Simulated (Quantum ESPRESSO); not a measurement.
# NaLaTe2 (invented, started as CuAu-ordered zincblende): deformation potentials from strained cells

Wanted: volume and shear deformation potentials of NaLaTe2 (invented, started as CuAu-ordered zincblende), with elastic constants from the same runs. The cell was relaxed beforehand at this level; its volume lies 16.8 % under that of the starting entry.

Main program and level: Quantum ESPRESSO 7.5; DFT PBEsol, scalar-relativistic, plane waves, GBRV ultrasoft pseudopotentials.

### Step 1. The starting structure

The structure is tetragonal, space group P-4m2 (No. 115). The conventional cell has a = 4.991 Å, b = 4.991 Å, c = 7.228 Å, α = 90.00°, β = 90.00°, γ = 90.00°. Nearest to Na lie 4 Te at 3.10 Å. Nearest to La lie 4 Te at 3.07 Å. Te has 2 La at 3.07 Å and 2 Na at 3.10 Å nearest. Farther neighbours and most contacts between anions are not listed.

### Step 2. Ground state

The self-consistent density of the unstrained cell, on which its band runs build.

scf.in

```
 &control
    calculation='scf',
    prefix='x',
    outdir='./tmp',
    pseudo_dir='./pseudo',
    tprnfor=.true.,
    tstress=.true.,
 /
 &system
    ibrav=0,
    nat=4,
    ntyp=3,
    ecutwfc=45.0,
    ecutrho=270.0,
    occupations='fixed',
    nbnd=18,
 /
 &electrons
    conv_thr=1.0d-12,
    mixing_beta=0.7,
    electron_maxstep=100,
 /
ATOMIC_SPECIES
 Na     22.9898  Na.upf
 La    138.9055  La.upf
 Te    127.6000  Te.upf
CELL_PARAMETERS angstrom
     4.990929719    0.000000000    0.000000000
     0.000000000    4.990929719    0.000000000
     0.000000000    0.000000000    7.228454921
ATOMIC_POSITIONS crystal
 Na     0.000000000   0.000000000   0.000000000
 La     0.500000000   0.500000000   0.500000000
 Te     0.000000000   0.500000000   0.253769319
 Te     0.500000000   0.000000000   0.746230681
K_POINTS automatic
 6 6 4 0 0 0
```

The run is started by

```sh
$ OMP_NUM_THREADS=1 mpirun -n 4 pw.x -nk 4 -in scf.in > scf.out
```

The program printed:

```text
Program PWSCF v.7.5

     This program is part of the open-source Quantum ESPRESSO suite
     for quantum simulation of materials; please cite
         "P. Giannozzi et al., J. Phys.:Condens. Matter 21 395502 (2009);
         "P. Giannozzi et al., J. Phys.:Condens. Matter 29 465901 (2017);
         "P. Giannozzi et al., J. Chem. Phys. 152 154105 (2020);
     in publications or presentations arising from this work. More details at

     Message from routine setup:
[...]
Computing stress (Cartesian axis) and pressure

     negative rho (up, down):  5.522E-02 0.000E+00
          total   stress  (Ry/bohr**3)                   (kbar)     P=       -0.01
  -0.00000008   0.00000000   0.00000000           -0.01        0.00        0.00
   0.00000000  -0.00000008   0.00000000            0.00       -0.01        0.00
   0.00000000   0.00000000  -0.00000001            0.00        0.00       -0.00

     Writing all to output data dir ./tmp/x.save/ :
     XML data file, charge density, pseudopotentials, collected wavefunctions

   JOB DONE.
[key lines of the parts left out:]
!    total energy              =    -250.52781527 Ry
convergence has been achieved in  20 iterations
```

Run time: 47 s. Hardware: 4 MPI ranks of Arm Neoverse V2, shared host; peak memory 0.34 GiB.

Numbers from this step:

```yaml
free_energy: -3408.6046 eV
energy_per_atom: -852.1511 eV
volume_per_atom: 45.01 Å³
pressure: -6.67e-4 GPa
gap_on_the_ground_state_mesh: 2.178 eV
```

At this level the gap is 2.18 eV on the k-mesh of the self-consistent run, which can miss the band edges.

### Step 3. Curvature at the band edges

Central differences along 13 directions give the curvature at each extremum. Two step lengths are used, which the caption names.

bands.in

```
 &control
  verbosity = 'high'
    calculation='bands',
    prefix='x',
    outdir='./tmp',
    pseudo_dir='./pseudo',
 /
 &system
  nbnd = 26
    ibrav=0,
    nat=4,
    ntyp=3,
    ecutwfc=45.0,
    ecutrho=270.0,
    occupations='fixed',
 /
 &electrons
  diago_full_acc = .true.
  diago_thr_init = 1.0d-9
    conv_thr=1.0d-12,
    mixing_beta=0.7,
    electron_maxstep=100,
 /
ATOMIC_SPECIES
 Na     22.9898  Na.upf
 La    138.9055  La.upf
 Te    127.6000  Te.upf
CELL_PARAMETERS angstrom
     4.990929719    0.000000000    0.000000000
     0.000000000    4.990929719    0.000000000
     0.000000000    0.000000000    7.228454921
ATOMIC_POSITIONS crystal
 Na     0.000000000   0.000000000   0.000000000
 La     0.500000000   0.500000000   0.500000000
 Te     0.000000000   0.500000000   0.253769319
 Te     0.500000000   0.000000000   0.746230681
K_POINTS crystal
 212
   0.000000000  0.000000000  0.000000000 1
   0.006354649  0.000000000  0.000000000 1
   0.000000000  0.006354649  0.000000000 1
   0.000000000  0.000000000  0.009203555 1
   0.004493415  0.004493415  0.000000000 1
   0.004493415 -0.004493415  0.000000000 1
   0.004493415  0.000000000  0.006507896 1
   0.004493415  0.000000000 -0.006507896 1
      [... 204 more points cut here ...]
```

The run is started by

```sh
$ OMP_NUM_THREADS=1 mpirun -n 4 pw.x -nk 4 -in bands.in > bands.out
```

The program printed:

```text
[banner, memory and clock lines left out]
Program PWSCF v.7.5

     Atomic positions and unit cell read from directory:
     ./tmp/x.save/

     Message from routine setup:
     using ibrav=0 with symmetry is DISCOURAGED, use correct ibrav instead

     G-vector sticks info

     bravais-lattice index     =            0
     lattice parameter (alat)  =       9.4315  a.u.
     unit-cell volume          =    1215.0803 (a.u.)^3
     number of atoms/cell      =            4
     number of atomic types    =            3
     number of electrons       =        32.00
[...]
k = 0.0064 0.0000 0.0000 (  6169 PWs)   bands (ev):

[...]
5.7548   5.7837

          k = 0.0000 0.0064 0.0000 (  6169 PWs)   bands (ev):

[...]
5.7548   5.7837

          k = 0.0000 0.0000 0.0064 (  6173 PWs)   bands (ev):

[...]
5.7548   5.7843

     [... levels at further points cut ...]
          k = 0.3699 0.2965-0.0367 (  6207 PWs)   bands (ev):

[...]
-6.5044  -6.4050   0.9550   1.1093   1.7012   1.8814   1.9497   2.1826
     4.8609   5.0343   5.2922   5.3228   5.3298   5.3821   5.3941   5.4188
     5.5854   5.8181

     XML data file, pseudopotentials, collected wavefunctions
```

The job ended after 1.7 min (4 MPI ranks; peak memory 0.27 GiB; 6.9 min of CPU time).

Numbers from this step:

- gap: 2.178 eV
- least direct gap at the extrema: 2.332 eV

Principal masses from central differences at 0.008 and 0.03 1/Å; none where several bands meet, where no mass tensor could be fitted or where the gap at the point is too small for a parabola; 0.04 and 0.08 1/Å away from Γ, extrapolated to zero step, since the plane-wave count jumps with k. Band extrema:

```csv
band,point,k1,k2,k3,valleys in the zone,degeneracy,E - E_VBM (eV),direct gap there (eV),m1 (m_e),m2 (m_e),m3 (m_e),DOS mass of one valley (m_e),conductivity mass (m_e),non-parabolicity (1/eV)
conduction,Γ,0,0,0,1,1,2.178,2.332,0.531,0.531,0.724,0.589,0.583,-
conduction,Γ-M 0.75,0.3773,0.3773,0,4,1,2.283,2.63,0.873,1.17,1.77,1.22,1.17,-
valence,Z,0,0,-0.5,1,2,0,2.53,-,-,-,-,-,-
valence,Γ-M 0.67,0.3332,0.3332,0,4,1,-0.3395,2.642,2.03,3.31,4.43,3.1,2.94,-
```

The refined gap is 2.178 eV, within a few meV of the value on the ground-state mesh. Spin–orbit coupling is left out, and with these heavy atoms it can move the edges and change the masses.

### Step 4. Ground state of the strained cell: uniform, +1 %

Uniform scaling of the cell gives the volume potentials and the stiffness against it.

The cell differs from the one that the last finished run ended in (a 4.991 → 5.041 Å, b 4.991 → 5.041 Å, c 7.228 → 7.301 Å).

relax.in

```
 &control
    calculation='relax',
    prefix='x',
    outdir='./tmp',
    pseudo_dir='./pseudo',
    tprnfor=.true.,
    tstress=.true.,
    forc_conv_thr=1.5d-04,
    etot_conv_thr=1.0d-06,
    nstep=40,
 /
 &system
    ibrav=0,
    nat=4,
    ntyp=3,
    ecutwfc=45.0,
    ecutrho=270.0,
    occupations='fixed',
    nbnd=18,
 /
 &electrons
    conv_thr=1.0d-10,
    mixing_beta=0.7,
    electron_maxstep=100,
 /
 &ions
 /
ATOMIC_SPECIES
 Na     22.9898  Na.upf
 La    138.9055  La.upf
 Te    127.6000  Te.upf
CELL_PARAMETERS angstrom
     5.040839016    0.000000000    0.000000000
     0.000000000    5.040839016    0.000000000
     0.000000000    0.000000000    7.300739470
ATOMIC_POSITIONS crystal
 Na     0.000000000   0.000000000   0.000000000
 La     0.500000000   0.500000000   0.500000000
 Te     0.000000000   0.500000000   0.253769319
 Te     0.500000000   0.000000000   0.746230681
K_POINTS automatic
 4 4 4 0 0 0
```

The run is started by

```sh
$ OMP_NUM_THREADS=1 mpirun -n 4 pw.x -nk 4 -in relax.in > relax.out
```

The program printed:

```text
[banner, memory and clock lines left out]
Program PWSCF v.7.5

     Message from routine setup:
     using ibrav=0 with symmetry is DISCOURAGED, use correct ibrav instead

     G-vector sticks info

     bravais-lattice index     =            0
     lattice parameter (alat)  =       9.5258  a.u.
     unit-cell volume          =    1251.8985 (a.u.)^3
     number of atoms/cell      =            4
     number of atomic types    =            3
     number of electrons       =        32.00
[...]
bfgs converged in   7 scf cycles and   6 bfgs steps
     (criteria: energy <  1.0E-06 Ry, force <  1.5E-04 Ry/Bohr)

     End of BFGS Geometry Optimization

     Final energy             =    -250.5270454587 Ry

     File ./tmp/x.bfgs deleted, as requested
Begin final coordinates

ATOMIC_POSITIONS (crystal)
[...]
Te               0.0000000000        0.5000000000        0.2577272665
Te               0.5000000000        0.0000000000        0.7422727335
End final coordinates

     XML data file, charge density, pseudopotentials, collected wavefunctions
[key lines of the parts left out:]
!    total energy              =    -250.52704546 Ry
convergence has been achieved in  10 iterations
```

The job ended after 2.5 min (4 MPI ranks; peak memory 0.32 GiB).

The steps of the relaxation:

```csv
step,energy less that of the first step (eV),largest force (eV/Å)
1,0.0000,0.1367
2,-0.0007,0.1235
3,-0.0015,0.1089
4,-0.0024,0.0869
5,-0.0033,0.0540
6,-0.0040,0.0044
7,-0.0040,0.0000
```

The atoms that moved most (Å):

```csv
atom,dx,dy,dz,length
Te4,0.000,0.000,-0.029,0.029
Te3,0.000,0.000,0.029,0.029
```

The relaxed structure:

```cif
data_structure
_symmetry_space_group_name_H-M 'P 1'
_symmetry_Int_Tables_number 1
_cell_length_a 5.0408
_cell_length_b 5.0408
_cell_length_c 7.3007
_cell_angle_alpha 90.000
_cell_angle_beta 90.000
_cell_angle_gamma 90.000
_cell_volume 185.51
loop_
_atom_site_label
_atom_site_type_symbol
_atom_site_fract_x
_atom_site_fract_y
_atom_site_fract_z
_atom_site_occupancy
Na1 Na 0.00000 0.00000 0.00000 1
La2 La 0.50000 0.50000 0.50000 1
Te3 Te 0.00000 0.50000 0.25773 1
Te4 Te 0.50000 0.00000 0.74227 1
```

A gap read on the k-mesh alone can miss the band edges.

### Step 5. Strained cell: uniform, +1 %

The levels at the band extrema in this cell.

bands.in

```
 &control
  verbosity = 'high'
    calculation='bands',
    prefix='x',
    outdir='./tmp',
    pseudo_dir='./pseudo',
 /
 &system
  nbnd = 24
    ibrav=0,
    nat=4,
    ntyp=3,
    ecutwfc=45.0,
    ecutrho=270.0,
    occupations='fixed',
 /
 &electrons
  diago_full_acc = .true.
  diago_thr_init = 1.0d-9
    conv_thr=1.0d-10,
    mixing_beta=0.7,
    electron_maxstep=100,
 /
 ATOMIC_SPECIES
 Na     22.9898  Na.upf
 La    138.9055  La.upf
 Te    127.6000  Te.upf
CELL_PARAMETERS angstrom
     5.040839016    0.000000000    0.000000000
     0.000000000    5.040839016    0.000000000
     0.000000000    0.000000000    7.300739470
ATOMIC_POSITIONS crystal
 Na     0.000000000   0.000000000   0.000000000
 La     0.500000000   0.500000000   0.500000000
 Te     0.000000000   0.500000000   0.257727266
 Te     0.500000000   0.000000000   0.742272734
K_POINTS crystal
 4
   0.000000000  0.000000000  0.000000000 1
  -0.377252854 -0.377252854  0.000000000 1
  -0.377252854  0.377252854  0.000000000 1
   0.000000000  0.000000000  0.500000000 1
```

The run is started by

```sh
$ OMP_NUM_THREADS=1 mpirun -n 4 pw.x -nk 4 -in bands.in > bands.out
```

The program printed:

```text
[banner, memory and clock lines left out]
Program PWSCF v.7.5

     Atomic positions and unit cell read from directory:
     ./tmp/x.save/

     Message from routine setup:
     using ibrav=0 with symmetry is DISCOURAGED, use correct ibrav instead

     G-vector sticks info

     bravais-lattice index     =            0
     lattice parameter (alat)  =       9.5258  a.u.
     unit-cell volume          =    1251.8985 (a.u.)^3
     number of atoms/cell      =            4
     number of atomic types    =            3
     number of electrons       =        32.00
[...]
-48.4468 -29.8901 -20.5351 -20.5351 -20.5273 -13.6355 -13.5221 -13.5221
    -7.0008  -6.6120   0.6530   1.3583   1.3583   1.4789   2.1822   2.1822
     4.4887   4.9605   5.0637   5.1124   5.1124   5.1777   5.1777   5.2263

          k =-0.3773-0.3773 0.0000 (  6414 PWs)   bands (ev):

[...]
k =-0.3773 0.3773 0.0000 (  6414 PWs)   bands (ev):

[...]
k = 0.0000 0.0000 0.3452 (  6382 PWs)   bands (ev):

[...]
-6.8999  -6.7152   0.7757   1.1650   1.2705   1.2705   2.3156   2.3156
     4.8223   5.0015   5.0417   5.0622   5.1066   5.1066   5.1776   5.1776

     XML data file, pseudopotentials, collected wavefunctions
```

Elapsed: 4 s, on 4 MPI ranks; peak memory 0.27 GiB.

From the highest filled level of the list; bands 1 to 16 are filled. Levels at the listed points:

```csv
k1,k2,k3,band 14 (eV),band 15 (eV),band 16 (eV),band 17 (eV),band 18 (eV),band 19 (eV)
0,0,0,-0.8368,-0.1334,-0.1334,2.173,2.645,2.748
-0.3773,-0.3773,0,-0.5979,-0.5181,-0.3431,2.289,2.433,2.713
-0.3773,0.3773,0,-0.5979,-0.5181,-0.3431,2.289,2.433,2.713
0,0,0.5,-1.045,0,0,2.507,2.686,2.726
```

### Step 6. Ground state of the strained cell: uniform, -1 %

The same strain reversed: the difference of the two runs gives the linear term.

The cell differs from the one that the last finished run ended in (a 5.041 → 4.941 Å, b 5.041 → 4.941 Å, c 7.301 → 7.156 Å).

Edit relax.in of step 4 so:

```diff
@@ -32,5 +32,5 @@
 CELL_PARAMETERS angstrom
-     5.040839016    0.000000000    0.000000000
-     0.000000000    5.040839016    0.000000000
-     0.000000000    0.000000000    7.300739470
+     4.941020422    0.000000000    0.000000000
+     0.000000000    4.941020422    0.000000000
+     0.000000000    0.000000000    7.156170372
 ATOMIC_POSITIONS crystal
```

The run is started by

```sh
$ OMP_NUM_THREADS=1 mpirun -n 4 pw.x -nk 4 -in relax.in > relax.out
```

The program printed:

```text
[banner, memory and clock lines left out]
Program PWSCF v.7.5

     Message from routine setup:
     using ibrav=0 with symmetry is DISCOURAGED, use correct ibrav instead

     G-vector sticks info

     bravais-lattice index     =            0
     lattice parameter (alat)  =       9.3372  a.u.
     unit-cell volume          =    1178.9912 (a.u.)^3
     number of atoms/cell      =            4
     number of atomic types    =            3
     number of electrons       =        32.00
[...]
bfgs converged in   7 scf cycles and   6 bfgs steps
     (criteria: energy <  1.0E-06 Ry, force <  1.5E-04 Ry/Bohr)

     End of BFGS Geometry Optimization

     Final energy             =    -250.5269511774 Ry

     File ./tmp/x.bfgs deleted, as requested
Begin final coordinates

ATOMIC_POSITIONS (crystal)
[...]
Te               0.0000000000        0.5000000000        0.2498475805
Te               0.5000000000        0.0000000000        0.7501524195
End final coordinates

     XML data file, charge density, pseudopotentials, collected wavefunctions
[key lines of the parts left out:]
!    total energy              =    -250.52695118 Ry
convergence has been achieved in   4 iterations
```

It took 2 min on 4 MPI ranks; peak memory 0.33 GiB; 8 min of CPU time.

Step by step:

```csv
step,energy less that of the first step (eV),largest force (eV/Å)
1,0.0000,0.1523
2,-0.0009,0.1352
3,-0.0018,0.1165
4,-0.0028,0.0884
5,-0.0039,0.0464
6,-0.0043,0.0001
7,-0.0043,0.0001
```

The atoms that moved most (Å):

```csv
atom,dx,dy,dz,length
Te4,0.000,0.000,0.028,0.028
Te3,0.000,0.000,-0.028,0.028
```

The relaxed structure:

```
CELL_PARAMETERS angstrom
4.94102 0.00000 0.00000
0.00000 4.94102 0.00000
0.00000 0.00000 7.15617
ATOMIC_POSITIONS crystal
Na 0.00000 0.00000 0.00000
La 0.50000 0.50000 0.50000
Te 0.00000 0.50000 0.24985
Te 0.50000 0.00000 0.75015
```

The relaxation ends 1.1 meV an atom lower, with a largest force of 7.0e-5 eV/Å.

### Step 7. Strained cell: uniform, -1 %

Edit bands.in of step 5 so:

```diff
@@ -28,5 +28,5 @@
 CELL_PARAMETERS angstrom
-     5.040839016    0.000000000    0.000000000
-     0.000000000    5.040839016    0.000000000
-     0.000000000    0.000000000    7.300739470
+     4.941020422    0.000000000    0.000000000
+     0.000000000    4.941020422    0.000000000
+     0.000000000    0.000000000    7.156170372
 ATOMIC_POSITIONS crystal
@@ -34,4 +34,4 @@
  La     0.500000000   0.500000000   0.500000000
- Te     0.000000000   0.500000000   0.257727266
- Te     0.500000000   0.000000000   0.742272734
+ Te     0.000000000   0.500000000   0.249847580
+ Te     0.500000000   0.000000000   0.750152420
 K_POINTS crystal
```

The run is started by

```sh
$ OMP_NUM_THREADS=1 mpirun -n 4 pw.x -nk 4 -in bands.in > bands.out
```

The program printed:

```text
[banner, memory and clock lines left out]
Program PWSCF v.7.5

     Atomic positions and unit cell read from directory:
     ./tmp/x.save/

     Message from routine setup:
     using ibrav=0 with symmetry is DISCOURAGED, use correct ibrav instead

     G-vector sticks info

     bravais-lattice index     =            0
     lattice parameter (alat)  =       9.3372  a.u.
     unit-cell volume          =    1178.9912 (a.u.)^3
     number of atoms/cell      =            4
     number of atomic types    =            3
     number of electrons       =        32.00
[...]
-47.8578 -29.3661 -19.9516 -19.9516 -19.9465 -13.1410 -13.0164 -13.0164
    -6.6568  -6.1935   0.9646   1.7844   1.7844   1.8924   2.5795   2.5795
     4.9344   5.4115   5.5960   5.6432   5.6432   5.6988   5.7252   5.7252

          k =-0.3773-0.3773 0.0000 (  6008 PWs)   bands (ev):

[...]
k =-0.3773 0.3773 0.0000 (  6008 PWs)   bands (ev):

[...]
k = 0.0000 0.0000 0.3452 (  5892 PWs)   bands (ev):

[...]
-6.5176  -6.3365   1.0946   1.5462   1.6669   1.6669   2.7560   2.7560
     5.3057   5.4584   5.5017   5.5940   5.6355   5.6355   5.7267   5.7267

     XML data file, pseudopotentials, collected wavefunctions
```

It took 3.4 s on 4 MPI ranks; peak memory 0.26 GiB; 13 s of CPU time.

From the highest filled level of the list; bands 1 to 16 are filled. Levels at the listed points:

```csv
k1,k2,k3,band 14 (eV),band 15 (eV),band 16 (eV),band 17 (eV),band 18 (eV),band 19 (eV)
0,0,0,-0.8636,-0.1764,-0.1764,2.179,2.655,2.84
-0.3773,-0.3773,0,-0.6421,-0.5409,-0.3484,2.273,2.423,2.801
-0.3773,0.3773,0,-0.6421,-0.5409,-0.3484,2.273,2.423,2.801
0,0,0.5,-1.089,0,0,2.55,2.702,2.746
```

### Step 8. Ground state of the strained cell: along z, +1 %

A stretch along z gives the potentials and stresses for that axis.

The cell differs from the one that the last finished run ended in (a 4.941 → 4.991 Å, b 4.941 → 4.991 Å, c 7.156 → 7.301 Å).

Edit relax.in of step 6 so:

```diff
@@ -32,5 +32,5 @@
 CELL_PARAMETERS angstrom
-     4.941020422    0.000000000    0.000000000
-     0.000000000    4.941020422    0.000000000
-     0.000000000    0.000000000    7.156170372
+     4.990929719    0.000000000    0.000000000
+     0.000000000    4.990929719    0.000000000
+     0.000000000    0.000000000    7.300739470
 ATOMIC_POSITIONS crystal
```

The run is started by

```sh
$ OMP_NUM_THREADS=1 mpirun -n 4 pw.x -nk 4 -in relax.in > relax.out
```

The program printed:

```text
[banner, memory and clock lines left out]
Program PWSCF v.7.5

     Message from routine setup:
     using ibrav=0 with symmetry is DISCOURAGED, use correct ibrav instead

     G-vector sticks info

     bravais-lattice index     =            0
     lattice parameter (alat)  =       9.4315  a.u.
     unit-cell volume          =    1227.2311 (a.u.)^3
     number of atoms/cell      =            4
     number of atomic types    =            3
     number of electrons       =        32.00
[...]
bfgs converged in   7 scf cycles and   6 bfgs steps
     (criteria: energy <  1.0E-06 Ry, force <  1.5E-04 Ry/Bohr)

     End of BFGS Geometry Optimization

     Final energy             =    -250.5276197600 Ry

     File ./tmp/x.bfgs deleted, as requested
Begin final coordinates

ATOMIC_POSITIONS (crystal)
[...]
Te               0.0000000000        0.5000000000        0.2552023491
Te               0.5000000000        0.0000000000        0.7447976509
End final coordinates

     XML data file, charge density, pseudopotentials, collected wavefunctions
[key lines of the parts left out:]
!    total energy              =    -250.52761976 Ry
convergence has been achieved in   4 iterations
```

The job ended after 2.4 min (4 MPI ranks; peak memory 0.34 GiB).

Relaxation path:

```csv
step,energy less that of the first step (eV),largest force (eV/Å)
1,0.0000,0.0524
2,-0.0001,0.0470
3,-0.0002,0.0410
4,-0.0003,0.0321
5,-0.0005,0.0188
6,-0.0005,0.0001
7,-0.0005,0.0001
```

The atoms that moved most (Å):

```csv
atom,dx,dy,dz,length
Te4,0.000,0.000,-0.010,0.010
Te3,0.000,0.000,0.010,0.010
```

Final coordinates:

```
CELL_PARAMETERS angstrom
4.99093 0.00000 0.00000
0.00000 4.99093 0.00000
0.00000 0.00000 7.30074
ATOMIC_POSITIONS crystal
Na 0.00000 0.00000 0.00000
La 0.50000 0.50000 0.50000
Te 0.00000 0.50000 0.25520
Te 0.50000 0.00000 0.74480
```

First to last step the energy falls by 0.001 eV; the largest move, 0.010 Å, is that of Te3 and 1 other atom alike.

[end of part 1 of 2]

[Launcher and loader lines and one remark on files are left out of these logs.]

[Logs are printed without paths, hosts, clocks, repeated set-up lines and the standing remarks that a program may print on its own settings, such as how far it seeks lower states.]

[Hosts, paths, dates, database ids (printed as entryN), source tags and the programs' standing remarks are cut or masked in the printed files.]
